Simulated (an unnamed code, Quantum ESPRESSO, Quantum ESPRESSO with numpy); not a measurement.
# Ba2SeO (invented, CuAu-ordered zincblende type): band edges in two programs, part 3 of 5

Wanted: the same band-edge quantities of Ba2SeO (invented, CuAu-ordered zincblende type) from two programs at one cell.

Quantum ESPRESSO 7.5 and the unnamed code; DFT PBE, scalar-relativistic, plane waves, GBRV ultrasoft pseudopotentials (the session's first sound run).

So far, gap on the ground-state mesh (eV): step 2 (ground state, Quantum ESPRESSO) 1.83.

## Step 4: Effective masses, Quantum ESPRESSO

The curvature is taken from levels at small steps around each extremum, in 13 directions and at two step lengths.

Input file bands.in:

```
&CONTROL
  verbosity = 'high'
  calculation = 'bands'
  prefix      = 'x'
  outdir      = './tmp'
  pseudo_dir  = './pseudo'
/
&SYSTEM
  nbnd = 26
  ibrav       = 0
  nat         = 4
  ntyp        = 3
  ecutwfc     = 45.0
  ecutrho     = 270.0
  occupations = 'fixed'
/
&ELECTRONS
  diago_full_acc = .true.
  diago_thr_init = 1.0d-9
  conv_thr         = 1.0d-12
  mixing_beta      = 0.7
  electron_maxstep = 100
/
ATOMIC_SPECIES
 O      15.9990  O.upf
 Se     78.9710  Se.upf
 Ba    137.3270  Ba.upf
CELL_PARAMETERS angstrom
     4.685353978    0.000000000    0.000000000
     0.000000000    4.685353978    0.000000000
     0.000000000    0.000000000    6.542255405
ATOMIC_POSITIONS crystal
 O      0.000000000   0.000000000   0.000000000
 Se     0.500000000   0.500000000   0.500000000
 Ba     0.000000000   0.500000000   0.188431435
 Ba     0.500000000   0.000000000   0.811568565
K_POINTS crystal
 159
   0.000000000  0.000000000  0.000000000 1
   0.005965578  0.000000000  0.000000000 1
   0.000000000  0.005965578  0.000000000 1
   0.000000000  0.000000000  0.008329858 1
   0.004218301  0.004218301  0.000000000 1
   0.004218301 -0.004218301  0.000000000 1
   0.004218301  0.000000000  0.005890099 1
   0.004218301  0.000000000 -0.005890099 1
      [... 151 more points cut here ...]
```

Started as:

```bash
> OMP_NUM_THREADS=1 mpirun -n 4 pw.x -nk 4 -in bands.in > bands.out
```

Log:

```text
[banner, memory and clock lines left out]
Program PWSCF v.7.5

     Atomic positions and unit cell read from directory:
     ./tmp/x.save/

     Message from routine setup:
     using ibrav=0 with symmetry is DISCOURAGED, use correct ibrav instead

     G-vector sticks info

     bravais-lattice index     =            0
     lattice parameter (alat)  =       8.8540  a.u.
     unit-cell volume          =     969.1900 (a.u.)^3
     number of atoms/cell      =            4
     number of atomic types    =            3
     number of electrons       =        32.00
     number of Kohn-Sham states=           26
     kinetic-energy cutoff     =      45.0000  Ry
     charge density cutoff     =     270.0000  Ry
     Exchange-correlation= SLA  PW   PBE  PBE
                           (   1   4   3   4   0   0   0)

     celldm(1)=   8.854036  celldm(2)=   0.000000  celldm(3)=   0.000000
     celldm(4)=   0.000000  celldm(5)=   0.000000  celldm(6)=   0.000000

     crystal axes: (cart. coord. in units of alat)
               a(1) = (   1.000000   0.000000   0.000000 )
               a(2) = (   0.000000   1.000000   0.000000 )
               a(3) = (   0.000000   0.000000   1.396320 )

     reciprocal axes: (cart. coord. in units 2 pi/alat)
               b(1) = (  1.000000  0.000000  0.000000 )
               b(2) = (  0.000000  1.000000  0.000000 )
               b(3) = (  0.000000  0.000000  0.716168 )

     PseudoPot. # 1 for O  read from file:
     ./pseudo/O.upf
     Pseudo is Ultrasoft + core correction, Zval =  6.0
     Using radial grid of  737 points,  5 beta functions with:
                l(1) =   0
                l(2) =   0
                l(3) =   1
                l(4) =   1
                l(5) =   2
     Q(r) pseudized with  8 coefficients,  rinner =    0.900   0.900   0.900
                                                       0.900   0.900

     PseudoPot. # 2 for Se read from file:
     ./pseudo/Se.upf
     Pseudo is Ultrasoft + core correction, Zval =  6.0
     Using radial grid of  877 points,  6 beta functions with:
                l(1) =   0
                l(2) =   0
                l(3) =   1
                l(4) =   1
                l(5) =   2
                l(6) =   2
     Q(r) pseudized with  8 coefficients,  rinner =    1.300   1.300   1.300
                                                       1.300   1.300

     PseudoPot. # 3 for Ba read from file:
     ./pseudo/Ba.upf
     Pseudo is Ultrasoft + core correction, Zval = 10.0
     Using radial grid of  907 points,  7 beta functions with:
                l(1) =   0
                l(2) =   0
                l(3) =   1
                l(4) =   1
                l(5) =   2
                l(6) =   2
                l(7) =   3
     Q(r) pseudized with  6 coefficients,  rinner =    1.700   1.700   1.700
                                                       1.700   1.700   1.700
                                                       1.700

     atomic species   valence    mass     pseudopotential
     O                 6.00    15.99900     O ( 1.00)
     Se                6.00    78.97100     Se( 1.00)
     Ba               10.00   137.32700     Ba( 1.00)

      8 Sym. Ops. (no inversion) found

   Cartesian axes

     site n.     atom                  positions (alat units)
         1        O      tau(   1) = (   0.0000000   0.0000000   0.0000000  )
         2        Se     tau(   2) = (   0.5000000   0.5000000   0.6981602  )
         3        Ba     tau(   3) = (   0.0000000   0.5000000   0.2631107  )
         4        Ba     tau(   4) = (   0.5000000   0.0000000   1.1332098  )

   Crystallographic axes

     site n.     atom                  positions (cryst. coord.)
         1        O      tau(   1) = (  0.0000000  0.0000000  0.0000000  )
         2        Se     tau(   2) = (  0.5000000  0.5000000  0.5000000  )
         3        Ba     tau(   3) = (  0.0000000  0.5000000  0.1884314  )
         4        Ba     tau(   4) = (  0.5000000  0.0000000  0.8115686  )

     number of k points=   159
                       cart. coord. in units 2pi/alat
        k(    1) = (   0.0000000   0.0000000   0.0000000), wk =   0.0125786
        k(    2) = (   0.0059656   0.0000000   0.0000000), wk =   0.0125786
        k(    3) = (   0.0000000   0.0059656   0.0000000), wk =   0.0125786
        k(    4) = (   0.0000000   0.0000000   0.0059656), wk =   0.0125786
        k(    5) = (   0.0042183   0.0042183   0.0000000), wk =   0.0125786
        k(    6) = (   0.0042183  -0.0042183   0.0000000), wk =   0.0125786
        [...]

                       cryst. coord.
        k(    1) = (   0.0000000   0.0000000   0.0000000), wk =   0.0125786
        k(    2) = (   0.0059656   0.0000000   0.0000000), wk =   0.0125786
        k(    3) = (   0.0000000   0.0059656   0.0000000), wk =   0.0125786
        k(    4) = (   0.0000000   0.0000000   0.0083299), wk =   0.0125786
        k(    5) = (   0.0042183   0.0042183   0.0000000), wk =   0.0125786
        k(    6) = (   0.0042183  -0.0042183   0.0000000), wk =   0.0125786
        [...]

     Dense  grid:    72509 G-vectors     FFT dimensions: (  48,  48,  72)

     Smooth grid:    39545 G-vectors     FFT dimensions: (  40,  40,  54)

     The potential is recalculated from file :
     ./tmp/x.save/charge-density

     negative rho (up, down):  1.703E-01 0.000E+00
     Starting wfcs are   34 randomized atomic wfcs

     Band Structure Calculation
     Davidson diagonalization with overlap

     Computing kpt #:     1  of    40 on this pool

     Computing kpt #:     2  of    40 on this pool

     Computing kpt #:     3  of    40 on this pool

     Computing kpt #:     4  of    40 on this pool

     Computing kpt #:     5  of    40 on this pool

     Computing kpt #:     6  of    40 on this pool

     Computing kpt #:     7  of    40 on this pool

     Computing kpt #:     8  of    40 on this pool

     Computing kpt #:     9  of    40 on this pool

     Computing kpt #:    10  of    40 on this pool

     Computing kpt #:    11  of    40 on this pool

     Computing kpt #:    12  of    40 on this pool

     Computing kpt #:    13  of    40 on this pool

     Computing kpt #:    14  of    40 on this pool

     Computing kpt #:    15  of    40 on this pool

     Computing kpt #:    16  of    40 on this pool

[...]
Computing kpt #:    33  of    40 on this pool

     Computing kpt #:    34  of    40 on this pool

     Computing kpt #:    35  of    40 on this pool

     Computing kpt #:    36  of    40 on this pool

     Computing kpt #:    37  of    40 on this pool

     Computing kpt #:    38  of    40 on this pool

     Computing kpt #:    39  of    40 on this pool

     Computing kpt #:    40  of    40 on this pool

     ethr =  1.00E-09,  avg # of iterations = 60.8

     End of band structure calculation

          k = 0.0000 0.0000 0.0000 (  4911 PWs)   bands (ev):

   -21.5909 -21.4895 -10.5320  -7.2593  -6.9924  -6.9924  -6.6958  -6.5733
    -6.5733  -5.2940   3.2326   3.5806   3.6497   3.6497   4.5209   4.5209
     6.3527   7.7763   8.6665   9.6271  10.1822  10.1822  10.8058  11.4114
    11.4906  12.0159

          k = 0.0060 0.0000 0.0000 (  4911 PWs)   bands (ev):

   -21.5909 -21.4895 -10.5321  -7.2594  -6.9926  -6.9924  -6.6958  -6.5733
    -6.5731  -5.2939   3.2326   3.5806   3.6497   3.6497   4.5206   4.5208
     6.3532   7.7766   8.6664   9.6256  10.1827  10.1833  10.8057  11.4117
    11.4908  12.0152

          k = 0.0000 0.0060 0.0000 (  4911 PWs)   bands (ev):

   -21.5909 -21.4895 -10.5321  -7.2594  -6.9926  -6.9924  -6.6958  -6.5733
    -6.5731  -5.2939   3.2326   3.5806   3.6497   3.6497   4.5206   4.5208
     6.3532   7.7766   8.6664   9.6256  10.1827  10.1833  10.8057  11.4117
    11.4908  12.0156

          k = 0.0000 0.0000 0.0060 (  4911 PWs)   bands (ev):

   -21.5909 -21.4895 -10.5320  -7.2594  -6.9924  -6.9924  -6.6958  -6.5733
    -6.5733  -5.2939   3.2326   3.5803   3.6497   3.6497   4.5207   4.5207
     6.3535   7.7764   8.6669   9.6272  10.1825  10.1825  10.8038  11.4125
    11.4901  12.0161

     [... levels at further points cut ...]
          k = 0.4558-0.5344-0.0344 (  4934 PWs)   bands (ev):

   -21.5148 -21.5133 -10.9376  -7.7755  -6.9462  -6.8856  -6.8693  -6.5704
    -5.8690  -5.2223   3.1761   3.1915   4.0807   4.1959   4.2147   4.4481
     7.6364   8.1568   8.8309   8.8661  10.7151  10.8290  10.9954  11.7690
    11.7747  12.2538

     XML data file, pseudopotentials, collected wavefunctions
```

This step gave:

| Property | Result |
| --- | --- |
| gap | 1.832 eV |
| least direct gap at the extrema | 1.832 eV |

Principal masses from central differences at 0.008 and 0.03 1/Å; none where several bands meet, where no mass tensor could be fitted or where the gap at the point is too small for a parabola; 0.04 and 0.08 1/Å away from Γ, extrapolated to zero step, since the plane-wave count jumps with k; further search points (duplicates, points on the flank of a listed extremum, points without a mass tensor) are left out. Band extrema:

| band | point | k1 | k2 | k3 | valleys in the zone | degeneracy | E - E_VBM (eV) | direct gap there (eV) | m1 (m_e) | m2 (m_e) | m3 (m_e) | DOS mass of one valley (m_e) | conductivity mass (m_e) | non-parabolicity (1/eV) |
| --- | --- | --- | --- | --- | --- | --- | --- | --- | --- | --- | --- | --- | --- | --- |
| conduction | Γ | 0 | 0 | 0 | 1 | 1 | 1.832 | 1.832 | 0.319 | 0.476 | 0.476 | 0.416 | 0.409 | - |
| valence | Γ | 0 | 0 | 0 | 1 | 2 | 0 | 1.832 | - | - | - | - | - | - |

Cartesian directions of the cell. Directional masses, by row:

| band | point | branch from the edge | offset from the edge (eV) | m along 100 (m_e) | m along 010 (m_e) | m along 001 (m_e) | m along 110 (m_e) | m along 101 (m_e) | m along 011 (m_e) | m along 111 (m_e) |
| --- | --- | --- | --- | --- | --- | --- | --- | --- | --- | --- |
| conduction | Γ | 1 | 0 | 0.476 | 0.476 | 0.319 | 0.476 | 0.382 | 0.382 | 0.409 |
| valence | Γ | 1 | 0 | 3.35 | 3.35 | 1.63 | 1.69 | 2.19 | 2.19 | 1.68 |
| valence | Γ | 2 | 0 | 0.916 | 0.916 | 1.63 | 1.25 | 1.17 | 1.17 | 1.35 |

The refined gap is 1.832 eV, within a few meV of the value on the ground-state mesh. Spin–orbit coupling is left out, and with these heavy atoms it can move the edges and change the masses.

## Step 5: Transport from the interpolated bands, Quantum ESPRESSO

Boltzmann transport with one relaxation time: doping only moves the chemical potential, and τ drops out of the Seebeck and Hall coefficients.

This step: DFT PBE, scalar-relativistic, plane waves, GBRV ultrasoft pseudopotentials (Quantum ESPRESSO with numpy post-processing).

This step gave:

* hole density-of-states mass at 300 K: 3.68 m_e, all valleys
* electron density-of-states mass at 300 K: 0.43 m_e, all valleys; rough where light
* gap used: 1.832 eV

Mean of the diagonal. Table of Seebeck coefficient by n-type doping:

| n-type doping (cm^-3) | 300 K (μV/K) | 600 K (μV/K) | 900 K (μV/K) |
| --- | --- | --- | --- |
| 1.0e17 | -581 | -674 | -731 |
| 1.0e18 | -383 | -476 | -533 |
| 3.0e18 | -291 | -382 | -439 |
| 1.0e19 | -195 | -282 | -336 |
| 3.0e19 | -120 | -195 | -246 |
| 1.0e20 | -61.1 | -114 | -157 |
| 3.0e20 | -32.1 | -63.5 | -93.4 |
| 1.0e21 | -16.7 | -33.3 | -49.8 |

Mean of the diagonal. Table of Seebeck coefficient by p-type doping:

| p-type doping (cm^-3) | 300 K (μV/K) | 600 K (μV/K) | 900 K (μV/K) |
| --- | --- | --- | --- |
| 1.0e17 | 879 | 992 | 1032 |
| 1.0e18 | 681 | 794 | 842 |
| 3.0e18 | 586 | 699 | 747 |
| 1.0e19 | 484 | 596 | 643 |
| 3.0e19 | 391 | 501 | 549 |
| 1.0e20 | 294 | 398 | 445 |
| 3.0e20 | 215 | 306 | 352 |
| 1.0e21 | 142 | 210 | 250 |

Settings: bands on 12×12×10 points, 1095 star functions (5 a point), sums on 72×72×55; no shift of the gap.

## Step 6: Deformation potentials, Quantum ESPRESSO

Levels of different cells share no zero. Differences between bands need none; single edges are taken against the potential at the nuclei and a deep semicore band.

Numbers from this step:

```yaml
modulus_for_uniform_scaling_voigt: 34.1 GPa
conduction_volume_potential: 1.424 eV, from the deepest semicore band
valence_volume_potential: 2.576 eV, from the deepest semicore band
longitudinal_constants: 47.7, 47.7, 32 GPa, along x, y and z of the run's Cartesian frame, ions relaxed
effective_acoustic_potentials: 1.4, 2.89 eV, electrons and holes, as the scattering model takes them: the volume part, with a shear part where a uniaxial potential or b and d were obtained; below cubic symmetry the r.m.s. over the strain directions that were run, each counted once
bulk_modulus: 31.9 GPa
volume_deformation_potential_of_the_gap: -1.152 eV, dE_gap/dlnV
pressure_coefficient_of_the_gap: 95 meV/GPa
```

Central differences at +-0.01; hydro per unit volume strain; mean over a degenerate set; potential at the nuclei: smooth potential under a Gaussian of 0.2 Å, mean over atoms; neither reference gives absolute potentials. Deformation, by row:

| strain | band | point | kx (Å⁻¹) | ky (Å⁻¹) | kz (Å⁻¹) | dE/d(strain), from the electrostatic potential at the nuclei (eV) | the same from the deepest semicore band (eV) | lowest branch less the mean (eV) | highest branch less the mean (eV) |
| --- | --- | --- | --- | --- | --- | --- | --- | --- | --- |
| hydro | conduction | Γ | 0 | 0 | 0 | 0.556 | 1.424 | - | - |
| hydro | valence | Γ | 0 | 0 | 0 | 1.708 | 2.576 | 0 | 0 |
| xx | conduction | Γ | 0 | 0 | 0 | 0.958 | 1.915 | - | - |
| xx | valence | Γ | 0 | 0 | 0 | 1.288 | 2.245 | -0.847 | 0.847 |
| zz | conduction | Γ | 0 | 0 | 0 | -0.249 | 0.526 | - | - |
| zz | valence | Γ | 0 | 0 | 0 | 2.54 | 3.316 | 0 | 0 |

One per cent more volume, by uniform scaling, moves the gap of 1.83 eV by -12 meV.

(Part 3 of 5 ends here.)

[Launcher and loader lines and one remark on files are left out of these logs.]

[Logs are printed without paths, hosts, clocks, repeated set-up lines and the standing remarks that a program may print on its own settings, such as how far it seeks lower states.]

[Hosts, paths, dates, database ids (printed as entryN), source tags and the programs' standing remarks are cut or masked in the printed files.]
